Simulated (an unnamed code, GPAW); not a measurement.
# The basis that the transmission of a Pb chain with an N atom on top of one atom needs

How well does a Pb chain with an N atom on top of one atom conduct at low bias, and how far do basis and functional move the answer?

Program: GPAW 26.7.0 and the unnamed code. Level of theory: GPAW LCAO, PAW setups; Landauer transmission from Green's functions with principal layers (ASE), zero bias. Results are calculated unless marked as measured.

### Step 1. Set-up

The cell holds 12 atoms: 11 Pb and 1 N. Cell: a = 9.000 Å, b = 9.000 Å, c = 31.900 Å, α = 90.0°, β = 90.0°, γ = 90.0°. Regions: left lead, 5 atoms (5 Pb); channel, 2 atoms (1 Pb and 1 N); right lead, 5 atoms (5 Pb). Vacuum lies along a and b. The structure is stacked along c, and the current runs across the ab planes.

### Step 2. Plane waves, r2SCAN

A plane-wave run comes first: its basis does not favour the atoms, so it serves as the reference for the orbital bases.

File input.yaml:

```yaml
crystal:
  lattice:
    - [9.0, 0.0, 0.0]
    - [0.0, 9.0, 0.0]
    - [0.0, 0.0, 31.9]
  atoms:
    - { symbol: Pb, position: [0.5, 0.5, 0.0454545455] }
    - { symbol: Pb, position: [0.5, 0.5, 0.1363636364] }
    - { symbol: Pb, position: [0.5, 0.5, 0.2272727273] }
    - { symbol: Pb, position: [0.5, 0.5, 0.3181818182] }
    - { symbol: Pb, position: [0.5, 0.5, 0.4090909091] }
    - { symbol: Pb, position: [0.5, 0.5, 0.5] }
    - { symbol: "N", position: [0.716233333, 0.5, 0.5] }
    - { symbol: Pb, position: [0.5, 0.5, 0.5909090909] }
    - { symbol: Pb, position: [0.5, 0.5, 0.6818181818] }
    - { symbol: Pb, position: [0.5, 0.5, 0.7727272727] }
    - { symbol: Pb, position: [0.5, 0.5, 0.8636363636] }
    - { symbol: Pb, position: [0.5, 0.5, 0.9545454545] }
kpoints:
  mp_grid: { grid: [1, 1, 3] }
hamiltonian:
  xc: r2scan
scf:
  occupations: { method: fermi_dirac, width: 0.1 }
output:
  transmission:
    leads: [[0, 1]]
    e_range: [-3, 3]
    de: 0.075
    kmesh: [1, 1]
    reduced_basis: true
  write_potential: true
  write_density: true
  volumetric_format: npy
```

Run with:

```sh
$ dft run input.yaml --threads 2 --pin off --max-ram 4096MiB --backend cpu --events-out ev --progress --plain --runs-dir out
```

The program printed:

```text
Engine: dft, aarch64-unknown-linux-gnu
Pseudopotentials: kind: paw
Pseudopotential: Pb, paw, valence charge 14, recommended cutoff 500 eV (meta_gga), Pb.paw
Pseudopotential: N, paw, valence charge 5, recommended cutoff 500 eV (meta_gga), N.paw
Functional definition: r2SCAN
  parameter k0 = 0.174
  parameter k1 = 0.065
  parameter a1 = 4.9479
  exchange = r2scan_x(k0 = k0, k1 = k1, a1 = a1)
  correlation = r2scan_c
Error: memory limit exceeded: the `transmission` phase of `transmission` needs 6.54 GiB against the run's memory maximum of 4.00 GiB; largest carriers: source scf tables 3.29 GiB, transmission 2.93 GiB, unmodelled-tail allowance 0.30 GiB, source scf state 0.02 GiB; this run sums exchange and correlation above basis.xc_grid: 1 (its plan line states the level, which a resume's fixed deck keeps): xc box scratch, where t [...]
with nothing else changed it takes a maximum of at least 6.54 GiB, with nothing to spare, and 7.20 GiB leaves up to a tenth: --max-ram 7.20GiB where that set the maximum, else more of the term that did, and with no share typed, where 7.20 GiB is over 0.88 of the host's memory or its container's limit, a share of 0.88 or more that holds the maximum too (--max-ram-frac F), where one does; The budget is ten elevenths of [...]
`transmission` follows the SCF: where the deck gives it k-points, a mesh or a band count of its own, those are what to reduce (not on a resume, whose deck is fixed)
```

Wall time 4.8 s (2 threads of Arm Neoverse V2, shared host); peak memory 0.32 GiB.

The program refused the input before any cycle.

The program's message: “Error: memory limit exceeded: the `transmission` phase of `transmission` needs 6.54 GiB against the run's memory maximum of 4.00 GiB; largest carriers: source scf tables 3.29 GiB, transmission 2.93 Gi …”

### Step 3. GPAW, dzp

The script solves lead and junction separately, takes H and S in the orbital basis, and joins semi-infinite leads through their self-energies; the dzp basis is the working standard.

This step: GPAW LCAO, PAW setups; Landauer transmission from Green's functions with principal layers (ASE), zero bias (GPAW 26.7.0).

File run.py:

```python
import json
import numpy as np
from ase import Atoms
from ase.transport.calculators import TransportCalculator
from gpaw import GPAW, FermiDirac
from gpaw.lcao.tools import get_lcao_hamiltonian
from scipy.linalg import eigh

# The junction with lead layers at both ends, along the third cell vector
device = Atoms(
    ['Pb', 'Pb', 'Pb', 'Pb', 'Pb', 'Pb', 'N', 'Pb', 'Pb', 'Pb', 'Pb', 'Pb'],
    positions=[
        [4.50000, 4.50000, 1.45000],
        [4.50000, 4.50000, 4.35000],
        [4.50000, 4.50000, 7.25000],
        [4.50000, 4.50000, 10.15000],
        [4.50000, 4.50000, 13.05000],
        [4.50000, 4.50000, 15.95000],
        [6.44610, 4.50000, 15.95000],
        [4.50000, 4.50000, 18.85000],
        [4.50000, 4.50000, 21.75000],
        [4.50000, 4.50000, 24.65000],
        [4.50000, 4.50000, 27.55000],
        [4.50000, 4.50000, 30.45000]],
    cell=[[9.0, 0.0, 0.0], [0.0, 9.0, 0.0], [0.0, 0.0, 31.9]],
    pbc=True)

# One principal layer of the lead: the first 3 atoms of the device
lead = Atoms(
    ['Pb', 'Pb', 'Pb'],
    positions=[
        [4.50000, 4.50000, 1.45000],
        [4.50000, 4.50000, 4.35000],
        [4.50000, 4.50000, 7.25000]],
    cell=[[9.0, 0.0, 0.0], [0.0, 9.0, 0.0], [0.0, 0.0, 8.7]],
    pbc=True)

settings = dict(mode='lcao', basis='dzp', xc='PBE', h=0.18,
                occupations=FermiDirac(0.1), maxiter=250,
                mixer=dict(beta=0.1, nmaxold=8, weight=100.0),
                convergence=dict(density=0.0001))
energies = np.arange(-3, 3 + 1e-9, 0.075)
eta = 0.0001
n1, n2 = 1, 1
# k and -k transmit alike, so half of the mesh across the current serves
mesh = [(i, j) for i in range(n1) for j in range(n2) if (i, j) <= (-i % n1, -j % n2)]
weights = np.array([1 if (i, j) == (-i % n1, -j % n2) else 2 for i, j in mesh]) / (n1 * n2)

# [... helper functions left out ...]
fermi_lead = ground_state(lead, (1, 1, 13), 'lead.txt')
fermi_device = ground_state(device, (1, 1, 3), 'device.txt')
# [... loop over the mesh left out, but for ...]
        # Shift the lead onto the potential of the device's first layer
        shift = ((H[:, 0, 0] - H0[:, 0, 0]) / S0[0, 0]).real.mean()
# [...]
kT = 8.617333e-5 * 500
bias = [0.1, 0.2, 0.5, 1.0, 1.5, 2.0]
# [... integrals and printing left out ...]
```

Run with:

```sh
$ OMP_NUM_THREADS=1 OPENBLAS_NUM_THREADS=2 python run.py
```

The program printed:

```text
basis functions: device 266, principal layer 69
Fermi level: lead -2.5491 eV, device -2.6011 eV; lead shifted by 0.0186 eV
largest coupling past the next layer 2.76e-08 eV, largest misfit of the first layer 0.030 eV
  E-E_F (eV)   T (one spin)  [channel counts left out]
    -3.000    2.3327e-11
    -2.925    4.4652e-11
    -2.850    9.8354e-11
    -2.775    2.5919e-10
    -2.700    8.8085e-10
    -2.625    4.5817e-09
    -2.550    6.4252e-08
    -2.475    5.1940e-06
    -2.400    2.4511e-01
    -2.325    5.6356e-01
    -2.250    6.8197e-01
    -2.175    7.4306e-01
    -2.100    7.7977e-01
    -2.025    8.0379e-01
    -1.950    8.2033e-01
    -1.875    8.3206e-01
[...]
2.475    1.4856e+00
     2.550    1.4505e+00
     2.625    1.3978e+00
     2.700    1.3219e+00
     2.775    1.2108e+00
     2.850    1.0335e+00
     2.925    9.2676e-01
     3.000    9.3017e-01
conductance at 500 K: 1.4597 G0 a cell; thermopower 3.731 uV/K
current from the zero-bias T(E) at 0.1 V: 11.305 uA
current from the zero-bias T(E) at 0.2 V: 22.583 uA
current from the zero-bias T(E) at 0.5 V: 55.931 uA
current from the zero-bias T(E) at 1.0 V: 107.29 uA
current from the zero-bias T(E) at 1.5 V: 143.7 uA
current from the zero-bias T(E) at 2.0 V: 171.4 uA
```

Numbers from this step:

| Property | Result |
| --- | --- |
| conductance | 1.460 G₀ |
| thermopower | 3.731 μV/K |
| largest coupling past the next principal layer | 2.76e-8 eV |
| largest misfit of the first principal layer | 0.02971 eV |
| shift that aligns the lead | 0.01862 eV |
| basis functions of the junction | 266 |
| basis functions of a principal layer | 69 |
| transmission at the Fermi level (one spin) | 1.464 |

One spin. Transmission, zone mean against energy, zero at the Fermi level:

| energy (eV) | transmission, zone mean |
| --- | --- |
| -3.00 | 2.3e-11 |
| -2.77 | 2.6e-10 |
| -2.55 | 6.4e-8 |
| -2.40 | 0.245 |
| -2.17 | 0.743 |
| -1.95 | 0.820 |
| -1.73 | 0.847 |
| -1.57 | 0.855 |
| -1.35 | 0.866 |
| -1.12 | 0.931 |
| -1.05 | 0.991 |
| -0.90 | 0.0137 |
| -0.75 | 0.0539 |
| -0.53 | 1.18 |
| -0.30 | 1.48 |
| -0.15 | 1.52 |
| -0.07 | 1.50 |
| 0.00 | 1.46 |
| 0.07 | 1.42 |
| 0.30 | 1.31 |
| 0.53 | 1.23 |
| 0.75 | 1.19 |
| 0.90 | 1.19 |
| 1.12 | 1.21 |
| 1.35 | 1.26 |
| 1.57 | 1.32 |
| 1.73 | 1.37 |
| 1.95 | 1.45 |
| 2.17 | 1.51 |
| 2.33 | 1.52 |
| 2.40 | 1.51 |
| 2.55 | 1.45 |
| 2.77 | 1.21 |
| 3.00 | 0.930 |

Not self-consistent under bias; the bias window is split evenly. Table of current through one cell, from the zero-bias transmission by bias:

| bias (V) | current through one cell, from the zero-bias transmission (μA) |
| --- | --- |
| 0.100 | 11.3 |
| 0.200 | 22.6 |
| 0.500 | 55.9 |
| 1.000 | 107 |
| 1.500 | 144 |
| 2.000 | 171 |

The transmission of the three most open eigenchannels by energy, zero at the Fermi level:

| energy (eV) | channel 1 | channel 2 | channel 3 |
| --- | --- | --- | --- |
| -3.00 | 2.2e-11 | 1.4e-12 | 0 |
| -2.77 | 2.6e-10 | 1.3e-12 | 0 |
| -2.55 | 6.4e-8 | 1.0e-12 | 0 |
| -2.40 | 0.245 | 0 | 0 |
| -2.17 | 0.743 | 0 | 0 |
| -1.95 | 0.820 | 0 | 0 |
| -1.73 | 0.847 | 0 | 0 |
| -1.57 | 0.855 | 0 | 0 |
| -1.35 | 0.866 | 0 | 0 |
| -1.12 | 0.931 | 0 | 0 |
| -0.90 | 0.0137 | 2.0e-11 | 1.3e-12 |
| -0.75 | 0.0539 | 3.1e-9 | 2.3e-11 |
| -0.53 | 0.747 | 0.346 | 0.0882 |
| -0.30 | 0.923 | 0.397 | 0.160 |
| -0.07 | 0.954 | 0.423 | 0.122 |
| 0.00 | 0.954 | 0.418 | 0.0925 |
| 0.07 | 0.953 | 0.406 | 0.0641 |
| 0.30 | 0.949 | 0.347 | 0.0101 |
| 0.53 | 0.947 | 0.281 | 7.8e-4 |
| 0.75 | 0.947 | 0.225 | 0.0188 |
| 0.90 | 0.947 | 0.197 | 0.0424 |
| 1.12 | 0.949 | 0.164 | 0.0950 |
| 1.35 | 0.949 | 0.167 | 0.140 |
| 1.57 | 0.951 | 0.253 | 0.120 |
| 1.73 | 0.951 | 0.314 | 0.109 |
| 1.95 | 0.953 | 0.403 | 0.0955 |
| 2.17 | 0.954 | 0.470 | 0.0831 |
| 2.40 | 0.953 | 0.486 | 0.0673 |
| 2.55 | 0.950 | 0.449 | 0.0515 |
| 2.77 | 0.940 | 0.253 | 0.0177 |
| 3.00 | 0.930 | 5.8e-9 | 1.0e-11 |

Couplings past the next layer reach 2.8e-8 eV, small enough to drop; the matrix elements of the cell's first layer differ from the bulk lead's by up to 0.030 eV. That layer keeps its own values in the calculation, and only beyond it is the lead taken as perfect. The Fermi levels of lead and junction count from different zeros of potential, one for each periodic cell; with both set to zero, the small remaining shift is what aligns them. Without spin-orbit coupling, which is large for these atoms, channel counts and T are those of the scalar-relativistic bands. By hand: G = 1.460 × 77.48 μS = 113 μS, a resistance of 8.84 kΩ; at 0.1 V a linear junction would pass 11.3 μA, and the integral over the bias window gives 11.3 μA. Mott's formula, S = -(π²/3)(k_B²T/e) d ln T/dE, has the prefactor 12.2 μV/K·eV at 500 K; T = 1.499 at -0.075 eV and 1.423 at 0.075 eV give a slope of -0.346 per eV and S = 4.23 μV/K, beside 3.73 μV/K from the thermal integral, which interpolates the same grid.

### Step 4. GPAW, szp: basis = "szp(dzp)"

The second zeta is dropped, the polarisation orbitals stay.

Changes to run.py since step 3:

```diff
@@ -37,3 +37,3 @@
 
-settings = dict(mode='lcao', basis='dzp', xc='PBE', h=0.18,
+settings = dict(mode='lcao', basis='szp(dzp)', xc='PBE', h=0.18,
                 occupations=FermiDirac(0.1), maxiter=250,
```

The program printed:

```text
basis functions: device 163, principal layer 42
Fermi level: lead -2.7188 eV, device -2.7445 eV; lead shifted by 0.0132 eV
largest coupling past the next layer 2.75e-08 eV, largest misfit of the first layer 0.030 eV
  E-E_F (eV)   T (one spin)  [channel counts left out]
    -3.000    1.2289e-11
    -2.925    2.4548e-11
    -2.850    5.4745e-11
    -2.775    1.4143e-10
    -2.700    4.5171e-10
    -2.625    2.0414e-09
    -2.550    1.9164e-08
    -2.475    4.0852e-05
    -2.400    9.2991e-07
    -2.325    3.3437e-01
    -2.250    5.3429e-01
    -2.175    6.3170e-01
    -2.100    6.8844e-01
    -2.025    7.2481e-01
    -1.950    7.4943e-01
    -1.875    7.6658e-01
[...]
2.475    1.4533e+00
     2.550    1.4210e+00
     2.625    1.3717e+00
     2.700    1.2996e+00
     2.775    1.1927e+00
     2.850    1.0213e+00
     2.925    9.0499e-01
     3.000    9.1084e-01
conductance at 500 K: 1.5582 G0 a cell; thermopower 3.179 uV/K
current from the zero-bias T(E) at 0.1 V: 12.067 uA
current from the zero-bias T(E) at 0.2 V: 24.098 uA
current from the zero-bias T(E) at 0.5 V: 59.599 uA
current from the zero-bias T(E) at 1.0 V: 114.02 uA
current from the zero-bias T(E) at 1.5 V: 150.21 uA
current from the zero-bias T(E) at 2.0 V: 184.91 uA
```

Numbers from this step:

- conductance: 1.558 G₀
- thermopower: 3.179 μV/K
- largest coupling past the next principal layer: 2.75e-8 eV
- largest misfit of the first principal layer: 0.03012 eV
- shift that aligns the lead: 0.01319 eV
- basis functions of the junction: 163
- basis functions of a principal layer: 42
- transmission at the Fermi level (one spin): 1.564

One spin. Table of transmission, zone mean by energy, zero at the Fermi level:

energy (eV), transmission, zone mean and a bar:
```
  -3.0000       0.00 
  -2.7750       0.00 
  -2.4750       0.00 
  -2.2500       0.53 ##########
  -2.0250       0.72 ##############
  -1.7250       0.79 ###############
  -1.5000       0.80 ###############
  -1.2750       0.80 ###############
  -0.9750       0.92 #################
  -0.9000       0.99 ##################
  -0.7500       0.01 
  -0.5250       1.26 ########################
  -0.2250       1.60 ##############################
  -0.1500       1.61 ##############################
   0.0000       1.56 #############################
   0.2250       1.44 ###########################
   0.5250       1.30 ########################
   0.7500       1.25 #######################
   0.9750       1.22 #######################
   1.2750       1.25 #######################
   1.5000       1.29 ########################
   1.7250       1.35 #########################
   2.0250       1.44 ###########################
   2.2500       1.48 ############################
   2.3250       1.48 ############################
   2.4750       1.45 ###########################
   2.7750       1.19 ######################
   3.0000       0.91 #################
```

Not self-consistent under bias; the bias window is split evenly. The current through one cell, from the zero-bias transmission by bias:

| bias (V) | current through one cell, from the zero-bias transmission (μA) |
| --- | --- |
| 0.100 | 12.1 |
| 0.200 | 24.1 |
| 0.500 | 59.6 |
| 1.000 | 114 |
| 1.500 | 150 |
| 2.000 | 185 |

Transmission of the three most open eigenchannels against energy, zero at the Fermi level:

| energy (eV) | channel 1 | channel 2 | channel 3 |
| --- | --- | --- | --- |
| -3.00 | 1.2e-11 | 0 | 0 |
| -2.85 | 5.5e-11 | 0 | 0 |
| -2.70 | 4.5e-10 | 0 | 0 |
| -2.55 | 1.9e-8 | 0 | 0 |
| -2.33 | 0.334 | 0 | 0 |
| -2.17 | 0.632 | 0 | 0 |
| -2.02 | 0.725 | 0 | 0 |
| -1.88 | 0.767 | 0 | 0 |
| -1.73 | 0.787 | 0 | 0 |
| -1.57 | 0.796 | 0 | 0 |
| -1.35 | 0.799 | 0 | 0 |
| -1.20 | 0.805 | 0 | 0 |
| -1.05 | 0.849 | 0 | 0 |
| -0.90 | 0.991 | 0 | 0 |
| -0.75 | 0.00542 | 3.1e-8 | 1.1e-11 |
| -0.60 | 0.714 | 0.304 | 0.0488 |
| -0.38 | 0.931 | 0.408 | 0.147 |
| -0.23 | 0.965 | 0.457 | 0.174 |
| -0.07 | 0.970 | 0.482 | 0.142 |
| 0.00 | 0.969 | 0.482 | 0.114 |
| 0.07 | 0.965 | 0.475 | 0.0842 |
| 0.23 | 0.957 | 0.446 | 0.0359 |
| 0.38 | 0.950 | 0.405 | 0.00888 |
| 0.60 | 0.942 | 0.337 | 8.4e-4 |
| 0.75 | 0.939 | 0.296 | 0.0104 |
| 0.90 | 0.937 | 0.260 | 0.0295 |
| 1.05 | 0.936 | 0.229 | 0.0580 |
| 1.20 | 0.936 | 0.203 | 0.0957 |
| 1.35 | 0.936 | 0.181 | 0.142 |
| 1.57 | 0.937 | 0.223 | 0.151 |
| 1.73 | 0.937 | 0.282 | 0.134 |
| 1.88 | 0.939 | 0.341 | 0.119 |
| 2.02 | 0.940 | 0.396 | 0.105 |
| 2.17 | 0.940 | 0.439 | 0.0920 |
| 2.33 | 0.940 | 0.462 | 0.0782 |
| 2.55 | 0.936 | 0.433 | 0.0524 |
| 2.70 | 0.929 | 0.340 | 0.0303 |
| 2.85 | 0.913 | 0.102 | 0.00561 |
| 3.00 | 0.911 | 4.7e-9 | 9.7e-12 |

The conductance, 1.56 G₀, lies 6.7 % above that of the dzp run.

### Step 5. GPAW, sz: basis = "sz(dzp)"

One function for each valence shell of the setup, as for a first survey of a large system.

Changes to run.py since step 4:

```diff
@@ -37,3 +37,3 @@
 
-settings = dict(mode='lcao', basis='szp(dzp)', xc='PBE', h=0.18,
+settings = dict(mode='lcao', basis='sz(dzp)', xc='PBE', h=0.18,
                 occupations=FermiDirac(0.1), maxiter=250,
```

The program printed:

```text
basis functions: device 103, principal layer 27
Fermi level: lead -2.6065 eV, device -2.6433 eV; lead shifted by 0.0154 eV
largest coupling past the next layer 2.77e-08 eV, largest misfit of the first layer 0.039 eV
  E-E_F (eV)   T (one spin)  [channel counts left out]
    -3.000    3.6599e-11
    -2.925    7.9851e-11
    -2.850    2.0237e-10
[...]
2.925    9.0238e-01
     3.000    9.0777e-01
conductance at 500 K: 1.5429 G0 a cell; thermopower 3.024 uV/K
current from the zero-bias T(E) at 0.1 V: 11.95 uA
current from the zero-bias T(E) at 0.2 V: 23.874 uA
current from the zero-bias T(E) at 0.5 V: 59.214 uA
current from the zero-bias T(E) at 1.0 V: 114.8 uA
current from the zero-bias T(E) at 1.5 V: 160.05 uA
current from the zero-bias T(E) at 2.0 V: 198.6 uA
```

This step gave:

* conductance: 1.543 G₀
* thermopower: 3.024 μV/K
* largest coupling past the next principal layer: 2.77e-8 eV
* largest misfit of the first principal layer: 0.03881 eV
* shift that aligns the lead: 0.01540 eV
* basis functions of the junction: 103
* basis functions of a principal layer: 27
* transmission at the Fermi level (one spin): 1.548

One spin. Table of transmission, zone mean by energy, zero at the Fermi level:

| energy (eV) | transmission, zone mean |
| --- | --- |
| -3.00 | 3.7e-11 |
| -2.85 | 2.0e-10 |
| -2.70 | 2.9e-9 |
| -2.55 | 6.5e-6 |
| -2.33 | 0.464 |
| -2.17 | 0.637 |
| -2.02 | 0.708 |
| -1.88 | 0.743 |
| -1.73 | 0.760 |
| -1.57 | 0.765 |
| -1.35 | 0.757 |
| -1.20 | 0.746 |
| -1.05 | 0.748 |
| -0.90 | 0.858 |
| -0.82 | 0.992 |
| -0.75 | 0.207 |
| -0.60 | 1.27 |
| -0.38 | 1.52 |
| -0.23 | 1.59 |
| -0.15 | 1.59 |
| -0.07 | 1.58 |
| 0.00 | 1.55 |
| 0.07 | 1.51 |
| 0.23 | 1.44 |
| 0.38 | 1.37 |
| 0.60 | 1.29 |
| 0.75 | 1.25 |
| 0.90 | 1.23 |
| 1.05 | 1.23 |
| 1.20 | 1.24 |
| 1.35 | 1.27 |
| 1.57 | 1.32 |
| 1.73 | 1.37 |
| 1.88 | 1.42 |
| 2.02 | 1.46 |
| 2.17 | 1.50 |
| 2.33 | 1.51 |
| 2.55 | 1.47 |
| 2.70 | 1.36 |
| 2.85 | 1.10 |
| 3.00 | 0.908 |

The conductance, 1.54 G₀, lies 5.7 % above that of the dzp run.

### Step 6. LDA in the dzp basis: xc = "LDA"

Back in the dzp basis, the functional changes from PBE to LDA, to set the spread between functionals beside that between bases.

Changes to run.py since step 5:

```diff
@@ -37,3 +37,3 @@
 
-settings = dict(mode='lcao', basis='sz(dzp)', xc='PBE', h=0.18,
+settings = dict(mode='lcao', basis='dzp', xc='LDA', h=0.18,
                 occupations=FermiDirac(0.1), maxiter=250,
```

The program printed:

```text
basis functions: device 266, principal layer 69
Fermi level: lead -2.8322 eV, device -2.8877 eV; lead shifted by 0.0159 eV
largest coupling past the next layer 2.83e-08 eV, largest misfit of the first layer 0.026 eV
  E-E_F (eV)   T (one spin)  [channel counts left out]
    -3.000    2.4853e-11
    -2.925    4.9285e-11
    -2.850    1.1347e-10
[...]
2.925    9.2860e-01
     3.000    9.3169e-01
conductance at 500 K: 1.4825 G0 a cell; thermopower 3.648 uV/K
current from the zero-bias T(E) at 0.1 V: 11.481 uA
current from the zero-bias T(E) at 0.2 V: 22.927 uA
current from the zero-bias T(E) at 0.5 V: 56.688 uA
current from the zero-bias T(E) at 1.0 V: 108.2 uA
current from the zero-bias T(E) at 1.5 V: 142.18 uA
current from the zero-bias T(E) at 2.0 V: 171.01 uA
```

This step gave:

* conductance: 1.482 G₀
* thermopower: 3.648 μV/K
* largest coupling past the next principal layer: 2.83e-8 eV
* largest misfit of the first principal layer: 0.02643 eV
* shift that aligns the lead: 0.01590 eV
* basis functions of the junction: 266
* basis functions of a principal layer: 69
* transmission at the Fermi level (one spin): 1.488

The conductance, 1.48 G₀, lies 1.6 % above that of the dzp run.

### Step 7. Result by level

Results by setting:

| no. | run | conductance (G₀) |
| --- | --- | --- |
| 1 | dzp | 1.460 |
| 2 | szp | 1.558 |
| 3 | sz | 1.543 |
| 4 | dzp LDA | 1.482 |

(Part 1 of 2 ends here.)

[Logs are printed without paths, hosts, clocks, repeated set-up lines and the standing remarks that a program may print on its own settings, such as how far it seeks lower states.]

[Hosts, paths, dates, database ids (printed as entryN), source tags and the programs' standing remarks are cut or masked in the printed files.]
